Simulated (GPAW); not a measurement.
**zinc-blende (ZnS)₁₋ₓ(CdS)ₓ at x = 0.75: the S K absorption edge**

What does the S K edge look like in zinc-blende (ZnS)₁₋ₓ(CdS)ₓ at x = 0.75?

Program: GPAW 26.7.0. Level of theory: X-ray absorption from dipole matrix elements to empty bands, plane-wave PAW PBE. Results are calculated unless marked as measured.

Most raw output is cut from this account.

**1. The starting structure**

The cell holds 16 atoms: 6 Cd, 8 S and 2 Zn. Cell: a = 8.086 Å, b = 8.086 Å, c = 8.086 Å, α = 60.0°, β = 60.0°, γ = 60.0°. 16-atom zinc-blende cell, 6 of 8 Zn sites taken by Cd at random, lattice constants typed for the ends and interpolated (Vegard).

**2. Relaxation**

The cell was built by hand, so its atoms are relaxed first: near-edge features follow bond lengths closely.

Contents of relax.py:

```python
import numpy as np
from ase import Atoms
from ase.parallel import parprint, paropen
from gpaw import GPAW, PW, FermiDirac, Mixer, MixerDif, setup_paths
from ase.optimize import BFGS

atoms = Atoms('CdSCdSCdSCdSZnSCdSZnSCdS',
    cell=[[0, 5.7175, 5.7175],
     [5.7175, 0, 5.7175],
     [5.7175, 5.7175, 0]],
    scaled_positions=[[0.001028, 0.001682, 0.999274],
     [0.119904, 0.124708, 0.126601],
     [0.999068, 0.999482, 0.498073],
     [0.123741, 0.122865, 0.626709],
     [0.998975, 0.497903, 0.998478],
     [0.122338, 0.625684, 0.129593],
     [0.000599, 0.500823, 0.497985],
     [0.122265, 0.628712, 0.630119],
     [0.49938, 0.000301, 0.000172],
     [0.623855, 0.125302, 0.121237],
     [0.504422, 0.997326, 0.498303],
     [0.624344, 0.123105, 0.623885],
     [0.499608, 0.501507, 0.000184],
     [0.625426, 0.622816, 0.125733],
     [0.499198, 0.499917, 0.501001],
     [0.625462, 0.622873, 0.623415]],
    pbc=True)
atoms.calc = GPAW(legacy_gpaw=True, mode=PW(400, force_complex_dtype=True), xc='PBE', setups={},
    kpts={'size': (3, 3, 3), 'gamma': True}, occupations=FermiDirac(0.08),
    charge=0, mixer=Mixer(0.1, 5, 50), maxiter=150,
    convergence={'density': 0.0001, 'eigenstates': 1e-6}, txt='relax.txt')
steps = []
opt = BFGS(atoms, logfile='-')
opt.attach(lambda: steps.append([atoms.get_potential_energy(), float(np.linalg.norm(atoms.get_forces(), axis=1).max())]))
done = opt.run(fmax=0.05, steps=30)
out = dict(done=bool(done), steps=steps, frac=atoms.get_scaled_positions().tolist())
import json
with paropen('out.json', 'w') as f:
    json.dump(out, f)
```

Started as:

```
$ OMP_NUM_THREADS=1 mpirun -n 4 gpaw python relax.py
```

Run time: 6.6 min. Hardware: 4 MPI ranks of Arm Neoverse V1, shared host; peak memory 0.39 GiB; 26 min of CPU time.

In 7 steps the energy fell by 611 meV (energies extrapolated to zero smearing) and the largest force to 0.019 eV/Å. Atom 2 (S; the text counts from 1, the script from 0) is among those that moved most, by 0.16 Å.

**3. The field without a hole**

A plain self-consistent run shows whether there is a gap, which decides the set-up of the core-hole run.

Contents of scf.py:

```python
import numpy as np
from ase import Atoms
from ase.parallel import parprint, paropen
from gpaw import GPAW, PW, FermiDirac, Mixer, MixerDif, setup_paths
from gpaw.test import gen
setup_paths.insert(0, '.')
gen('S', name='nch1s', xcname='PBE', corehole=(1, 0, 0), write_xml=True)
from gpaw.mpi import world
world.barrier()

atoms = Atoms('CdSCdSCdSCdSZnSCdSZnSCdS',
    cell=[[0, 5.7175, 5.7175],
     [5.7175, 0, 5.7175],
     [5.7175, 5.7175, 0]],
    scaled_positions=[[0.996114, 0.0000211, 0.0024871],
     [0.1435191, 0.1180327, 0.118532],
     [0.9963625, 0.0029222, 0.4981347],
     [0.1261032, 0.1240283, 0.6243875],
     [0.9957967, 0.4992518, 0.0048804],
     [0.1435758, 0.6184863, 0.1193083],
     [0.9989242, 0.5011618, 0.4990865],
     [0.1241597, 0.6254606, 0.6266071],
     [0.4994775, 0.9988817, 0.0004869],
     [0.6119876, 0.1377001, 0.1112611],
     [0.5046056, 0.9980818, 0.4949982],
     [0.6168809, 0.1177466, 0.6445016],
     [0.4993183, 0.5000541, 0.0004509],
     [0.611603, 0.6368984, 0.1134236],
     [0.5022993, 0.4990807, 0.4977658],
     [0.618878, 0.6170866, 0.6445645]],
    pbc=True)
atoms.calc = calc = GPAW(legacy_gpaw=True, mode=PW(400, force_complex_dtype=True), xc='PBE', setups={1: 'nch1s'},
    kpts={'size': (3, 3, 3), 'gamma': True}, occupations=FermiDirac(0.05),
    charge=0, mixer=Mixer(0.1, 5, 50), maxiter=150,
    convergence={'density': 0.0001, 'eigenstates': 1e-6}, txt='scf.txt')
energy = atoms.get_potential_energy() + calc.get_reference_energy()
ef = calc.get_fermi_level()
out = dict(energy=energy, fermi=ef, forces=atoms.get_forces().tolist())
parprint(f'all-electron energy {energy:.4f} eV, Fermi level {ef:.4f} eV')
ev = np.array([[calc.get_eigenvalues(k, s) for k in range(len(calc.get_ibz_k_points()))] for s in range(calc.get_number_of_spins())])
out['homo'], out['lumo'], out['counts'] = ev[ev < ef].max(), ev[ev > ef].min(), sorted(set((ev < ef).sum((0, 2)).tolist()))
out['filled'] = (ev[:, 0] < ef).sum(1).tolist()
import json
with paropen('out.json', 'w') as f:
    json.dump(out, f)
```

Started as:

```
$ OMP_NUM_THREADS=1 mpirun -n 4 gpaw python scf.py
```

The job ended after 88 s (4 MPI ranks; peak memory 0.38 GiB; 5.9 min of CPU time).

The mesh shows a gap of 1.23 eV. The excited electron is kept all the same, so that all members of the series, with or without a gap, are treated alike.

**4. Cell without a hole, the energy reference**

The photon energy needs a difference of total energies, so the cell and mesh of the coming hole run are first run without a hole.

Edit scf.py of step 3 so:

```diff
@@ -32,3 +32,3 @@
 atoms.calc = calc = GPAW(legacy_gpaw=True, mode=PW(400, force_complex_dtype=True), xc='PBE', setups={1: 'nch1s'},
-    kpts={'size': (3, 3, 3), 'gamma': True}, occupations=FermiDirac(0.05),
+    kpts={'size': (3, 3, 3), 'gamma': True}, occupations=FermiDirac(0.02),
     charge=0, mixer=Mixer(0.1, 5, 50), maxiter=150,
```

Run time: 88 s. Hardware: 4 MPI ranks; peak memory 0.38 GiB.

Reference energy: -1097673.028 eV with the cores included.

**5. Spectrum with XCH, S atom 2**

The holes are 8.1 Å apart. In GPAW the data set carries the hole's charge, so charge=0 means a charged cell and charge=-1 a neutral one. The excited electron is kept in the cell, where it fills the lowest empty states and screens the hole. After the field has converged, empty bands are computed with the density fixed and the dipole matrix elements are summed.

The absorber has 1 Zn at 2.35 Å, 1 Cd at 2.51 Å and 2 Cd at 2.52 Å (distorted tetrahedral).

Contents of xas.py:

```python
import numpy as np
from ase import Atoms
from ase.parallel import parprint, paropen
from gpaw import GPAW, PW, FermiDirac, Mixer, MixerDif, setup_paths
from gpaw.test import gen
setup_paths.insert(0, '.')
gen('S', name='fch1s', xcname='PBE', corehole=(1, 0, 1), write_xml=True)
from gpaw.mpi import world
world.barrier()

atoms = Atoms('CdSCdSCdSCdSZnSCdSZnSCdS',
    cell=[[0, 5.7175, 5.7175],
     [5.7175, 0, 5.7175],
     [5.7175, 5.7175, 0]],
    scaled_positions=[[0.996114, 0.0000211, 0.0024871],
     [0.1435191, 0.1180327, 0.118532],
     [0.9963625, 0.0029222, 0.4981347],
     [0.1261032, 0.1240283, 0.6243875],
     [0.9957967, 0.4992518, 0.0048804],
     [0.1435758, 0.6184863, 0.1193083],
     [0.9989242, 0.5011618, 0.4990865],
     [0.1241597, 0.6254606, 0.6266071],
     [0.4994775, 0.9988817, 0.0004869],
     [0.6119876, 0.1377001, 0.1112611],
     [0.5046056, 0.9980818, 0.4949982],
     [0.6168809, 0.1177466, 0.6445016],
     [0.4993183, 0.5000541, 0.0004509],
     [0.611603, 0.6368984, 0.1134236],
     [0.5022993, 0.4990807, 0.4977658],
     [0.618878, 0.6170866, 0.6445645]],
    pbc=True)
atoms.calc = calc = GPAW(legacy_gpaw=True, mode=PW(400, force_complex_dtype=True), xc='PBE', setups={1: 'fch1s'},
    kpts={'size': (3, 3, 3), 'gamma': True}, occupations=FermiDirac(0.04),
    charge=-1, mixer=Mixer(0.1, 5, 50), maxiter=150,
    convergence={'density': 0.0001, 'eigenstates': 1e-6}, txt='scf.txt')
energy = atoms.get_potential_energy() + calc.get_reference_energy()
ef = calc.get_fermi_level()
out = dict(energy=energy, fermi=ef, forces=atoms.get_forces().tolist())
parprint(f'all-electron energy {energy:.4f} eV, Fermi level {ef:.4f} eV')
ev = np.array([[calc.get_eigenvalues(k, s) for k in range(len(calc.get_ibz_k_points()))] for s in range(calc.get_number_of_spins())])
out['homo'], out['lumo'], out['counts'] = ev[ev < ef].max(), ev[ev > ef].min(), sorted(set((ev < ef).sum((0, 2)).tolist()))
out['filled'] = (ev[:, 0] < ef).sum(1).tolist()

from ase.units import Ha
from gpaw.xas import dipole_matrix_elements
nb = int(calc.get_number_of_electrons() / 2) + 191
top, nb = nb, nb + 8 + nb // 12
nscf = calc.fixed_density(kpts={'size': (4, 4, 4), 'gamma': True}, nbands=nb,
    convergence={'bands': top, 'eigenstates': 5e-3}, maxiter=60, txt='nscf.txt')
cell = atoms.cell.array
ops = [cell.T @ U.T @ np.linalg.inv(cell.T) for U in nscf.wfs.kd.symmetry.op_scc]
filled = [72]  # bands filled in the ground state, by spin
E = np.arange(-6, 30, 0.1)
fwhm = np.interp(E, [4, 25], [0.9, 3.5])
Y, X, zero, highest = 0, 0, 1e9, 1e9
for spin in range(nscf.get_number_of_spins()):
    wfs = nscf.wfs
    mine = wfs.bd.get_slice()  # this rank's bands
    A = dipole_matrix_elements(wfs.setups[1])
    eps = np.zeros((wfs.kd.nibzkpts, nb))
    d = np.zeros((3, A.shape[1], wfs.kd.nibzkpts, nb), complex)
    for kpt in wfs.kpt_u:
        if kpt.s == spin and 1 in kpt.P_ani:
            eps[kpt.k, mine] = kpt.eps_n * Ha
            d[:, :, kpt.k, mine] = (kpt.weight * wfs.nspins / 2) ** 0.5 * np.inner(A, kpt.P_ani[1])
    world.sum(eps)
    world.sum(d)
    T = np.einsum('amkn,bmkn->abkn', d, d.conj()).real
    T = sum(np.einsum('ai,ijkn,bj->abkn', R, T, R) for R in ops) / len(ops)
    empty = np.ones_like(eps, bool) & (np.arange(nb) >= filled[spin])
    zero, highest = min(zero, eps[empty].min()), min(highest, eps[:, top - 1].min())
    lines = [(eps, T, empty)] if spin == 0 else lines + [(eps, T, empty)]
for eps, T, empty in lines:
    f = np.einsum('aakn->akn', T).reshape(3, -1)
    x = eps.ravel() - zero
    w = np.interp(x, E, fwhm) / 2.35482
    g = np.exp(-0.5 * ((E[:, None] - x) / w) ** 2) / (w * (2 * np.pi) ** 0.5)
    Y = Y + (f * empty.ravel()) @ g.T
    X = X + (f * ~empty.ravel()) @ g.T
out.update(E=E.round(2).tolist(), xas=Y.tolist(), xes=X.tolist(), zero=zero, valid=highest - zero, nk=len(eps), nb=nb)
for i in range(0, len(E), 10):
    parprint(f'{E[i]:7.2f}', *(f'{v:10.3e}' for v in Y[:, i]))
import json
with paropen('out.json', 'w') as f:
    json.dump(out, f)
```

Started as:

```
$ OMP_NUM_THREADS=1 mpirun -n 4 gpaw python xas.py
```

The job ended after 10 min (4 MPI ranks; peak memory 0.86 GiB).

The S K spectrum, S atom 2, excited-electron core hole (neutral cell) (energy from the bottom of the conduction band, which holds the excited electron; intensity scaled to a mean of 1 over the first 20 eV):

```csv
E (eV),isotropic,ε ∥ x,ε ∥ y
-2.0,0.00,0.00,0.00
-1.5,0.00,0.00,0.00
-1.0,0.00,0.00,0.00
-0.5,0.00,0.00,0.00
0.0,0.01,0.01,0.01
0.5,0.08,0.08,0.07
1.0,0.24,0.25,0.23
1.5,0.61,0.64,0.57
2.0,1.17,1.23,1.08
2.5,1.71,1.71,1.74
3.0,1.94,1.88,2.07
3.5,1.80,1.80,1.83
4.0,1.61,1.63,1.60
4.5,1.44,1.42,1.49
5.0,1.17,1.16,1.17
5.5,1.31,1.33,1.28
6.0,1.72,1.75,1.67
6.5,1.74,1.76,1.70
7.0,1.38,1.38,1.37
7.5,1.12,1.11,1.14
8.0,1.00,0.99,1.01
8.5,0.91,0.92,0.91
9.0,0.84,0.84,0.83
9.5,0.70,0.70,0.69
10.0,0.54,0.54,0.53
10.5,0.45,0.45,0.44
11.0,0.47,0.48,0.46
11.5,0.56,0.56,0.55
12.0,0.68,0.69,0.68
12.5,0.84,0.84,0.83
13.0,1.01,1.01,1.02
13.5,1.17,1.17,1.18
14.0,1.27,1.26,1.29
14.5,1.29,1.28,1.31
15.0,1.24,1.24,1.26
15.5,1.15,1.14,1.16
16.0,1.03,1.03,1.04
16.5,0.92,0.92,0.92
17.0,0.83,0.83,0.82
17.5,0.76,0.76,0.75
18.0,0.71,0.71,0.70
18.5,0.69,0.69,0.68
19.0,0.69,0.69,0.68
19.5,0.70,0.70,0.70
20.0,0.73,0.73,0.73
20.5,0.76,0.76,0.76
21.0,0.79,0.78,0.79
21.5,0.81,0.81,0.82
22.0,0.83,0.83,0.84
22.5,0.86,0.85,0.87
23.0,0.90,0.89,0.91
23.5,0.95,0.95,0.96
24.0,1.02,1.02,1.03
24.5,1.09,1.09,1.10
25.0,1.15,1.15,1.15
25.5,1.19,1.19,1.19
26.0,1.21,1.21,1.21
26.5,1.20,1.20,1.19
27.0,1.17,1.17,1.16
27.5,1.12,1.13,1.12
28.0,1.07,1.08,1.06
28.5,1.02,1.03,1.01
29.0,0.98,0.99,0.97
```

Main maxima below 24 eV (height): 3.1 eV (1.95), 6.3 eV (1.81) and 14.4 eV (1.29). A K edge sees empty p states on the absorber.

The total-energy difference is 2483.77 eV. One term is added: -16.94 eV, since the hole is spin-paired here and a spin-polarised one costs that much less in the free atom (computed apart). The photon energy is then 2466.83 eV. The functional leaves an error of a few eV in such absolute values.

**6. Cell without a hole, the energy reference**

The absorbing element, whose data set is made anew, changes for the next run, so it gets a reference energy of its own.

Edit scf.py of step 4 so:

```diff
@@ -6,3 +6,3 @@
 setup_paths.insert(0, '.')
-gen('S', name='nch1s', xcname='PBE', corehole=(1, 0, 0), write_xml=True)
+gen('Zn', name='nch1s', xcname='PBE', corehole=(1, 0, 0), write_xml=True)
 from gpaw.mpi import world
@@ -31,3 +31,3 @@
     pbc=True)
-atoms.calc = calc = GPAW(legacy_gpaw=True, mode=PW(400, force_complex_dtype=True), xc='PBE', setups={1: 'nch1s'},
+atoms.calc = calc = GPAW(legacy_gpaw=True, mode=PW(400, force_complex_dtype=True), xc='PBE', setups={12: 'nch1s'},
     kpts={'size': (3, 3, 3), 'gamma': True}, occupations=FermiDirac(0.02),
```

Started as:

```
$ OMP_NUM_THREADS=1 mpirun -n 4 gpaw python scf.py
```

The job ended after 90 s (4 MPI ranks; peak memory 0.38 GiB; 6 min of CPU time).

Reference energy: -1097673.028 eV with the cores included.

**7. Spectrum with XCH, Zn atom 13**

The holes are 8.1 Å apart. The excited electron is kept in the cell, where it fills the lowest empty states and screens the hole. After the field has converged, empty bands are computed with the density fixed and the dipole matrix elements are summed.

The absorber has 2 S at 2.35 Å and 2 S at 2.39 Å (tetrahedral).

Edit xas.py of step 5 so:

```diff
@@ -6,3 +6,3 @@
 setup_paths.insert(0, '.')
-gen('S', name='fch1s', xcname='PBE', corehole=(1, 0, 1), write_xml=True)
+gen('Zn', name='fch1s', xcname='PBE', corehole=(1, 0, 1), write_xml=True)
 from gpaw.mpi import world
@@ -31,3 +31,3 @@
     pbc=True)
-atoms.calc = calc = GPAW(legacy_gpaw=True, mode=PW(400, force_complex_dtype=True), xc='PBE', setups={1: 'fch1s'},
+atoms.calc = calc = GPAW(legacy_gpaw=True, mode=PW(400, force_complex_dtype=True), xc='PBE', setups={12: 'fch1s'},
     kpts={'size': (3, 3, 3), 'gamma': True}, occupations=FermiDirac(0.04),
@@ -53,3 +53,3 @@
 E = np.arange(-6, 30, 0.1)
-fwhm = np.interp(E, [4, 25], [0.9, 3.5])
+fwhm = np.interp(E, [4, 25], [1.67, 3.5])
 Y, X, zero, highest = 0, 0, 1e9, 1e9
@@ -58,3 +58,3 @@
     mine = wfs.bd.get_slice()  # this rank's bands
-    A = dipole_matrix_elements(wfs.setups[1])
+    A = dipole_matrix_elements(wfs.setups[12])
     eps = np.zeros((wfs.kd.nibzkpts, nb))
@@ -62,5 +62,5 @@
     for kpt in wfs.kpt_u:
-        if kpt.s == spin and 1 in kpt.P_ani:
+        if kpt.s == spin and 12 in kpt.P_ani:
             eps[kpt.k, mine] = kpt.eps_n * Ha
-            d[:, :, kpt.k, mine] = (kpt.weight * wfs.nspins / 2) ** 0.5 * np.inner(A, kpt.P_ani[1])
+            d[:, :, kpt.k, mine] = (kpt.weight * wfs.nspins / 2) ** 0.5 * np.inner(A, kpt.P_ani[12])
     world.sum(eps)
```

Started as:

```
$ OMP_NUM_THREADS=1 mpirun -n 4 gpaw python xas.py
```

Wall time 9.2 min (4 MPI ranks); peak memory 0.87 GiB.

The Zn K spectrum, Zn atom 13, excited-electron core hole (neutral cell) (energy from the bottom of the conduction band, which holds the excited electron; intensity scaled to a mean of 1 over the first 20 eV):

```csv
E (eV),isotropic,ε ∥ x,ε ∥ y
-2.0,0.00,0.00,0.00
-1.0,0.00,0.00,0.00
0.0,0.01,0.01,0.02
1.0,0.12,0.11,0.16
2.0,0.51,0.46,0.62
3.0,0.95,0.87,1.10
4.0,1.26,1.23,1.30
5.0,2.03,2.07,1.95
6.0,1.85,1.88,1.78
7.0,1.03,1.07,0.98
8.0,0.93,0.95,0.89
9.0,1.00,1.01,0.98
10.0,0.92,0.93,0.91
11.0,0.96,0.96,0.95
12.0,1.00,0.99,1.02
13.0,1.04,1.03,1.07
14.0,1.10,1.10,1.11
15.0,1.11,1.11,1.10
16.0,1.06,1.06,1.05
17.0,0.95,0.94,0.96
18.0,0.85,0.85,0.86
19.0,0.80,0.81,0.79
20.0,0.77,0.78,0.75
21.0,0.77,0.78,0.75
22.0,0.82,0.83,0.82
23.0,0.90,0.90,0.90
24.0,0.98,0.98,0.98
25.0,1.04,1.05,1.04
26.0,1.08,1.09,1.07
27.0,1.07,1.08,1.05
28.0,1.00,1.01,0.98
29.0,0.89,0.90,0.88
```

Main maxima below 28 eV (height): 5.4 eV (2.15), 8.8 eV (1.00), 14.6 eV (1.11) and 26.2 eV (1.09). 

The total-energy difference is 9692.31 eV. One term is added: -30.96 eV, since the hole is spin-paired here and a spin-polarised one costs that much less in the free atom (computed apart). The photon energy is then 9661.35 eV. The tabulated edge of the element is 9659 eV. The functional leaves an error of a few eV in such absolute values.

**8. Summary of results**

```yaml
absorber_and_edge: S K, atom 2 of the ground-state input (counted from 1)
surroundings: 1 Zn at 2.35 Å, 1 Cd at 2.51 Å and 2 Cd at 2.52 Å (distorted tetrahedral)
highest_intensity_below_16_ev: 3.1 eV above the zero, height 1.95
photon_energy_of_the_zero_with_the_added_terms: 2466.8 eV (raw 2483.8 eV; uncertain by a few eV)
```

**Reading.** The S K edge of atom 2, with 1 Zn at 2.35 Å, 1 Cd at 2.51 Å and 2 Cd at 2.52 Å (distorted tetrahedral), has its highest intensity of the first 16 eV at 3.1 eV above the zero, near 2470 eV in photon energy (uncertain by a few eV), 2.0 times the mean level of the first 20 eV (Gaussian full width 0.9 eV up to 4 eV, rising linearly to 3.5 eV at 25 eV). The mesh is coarse (0.24 Å⁻¹ between points), so small maxima may be mesh ripples.

[Logs are printed without paths, hosts, clocks, repeated set-up lines and the standing remarks that a program may print on its own settings, such as how far it seeks lower states.]

[Hosts, paths, dates, database ids (printed as entryN), source tags and the programs' standing remarks are cut or masked in the printed files.]

[Lists of maxima count a maximum above −3 eV only where it reaches 4 % of the highest in the window and stands out from its surroundings by 2 % of it (1.5 % where it reaches 55 %); shoulders and weaker maxima are passed over, and of the rest the first, up to two pre-edge ones and the few strongest are named.]
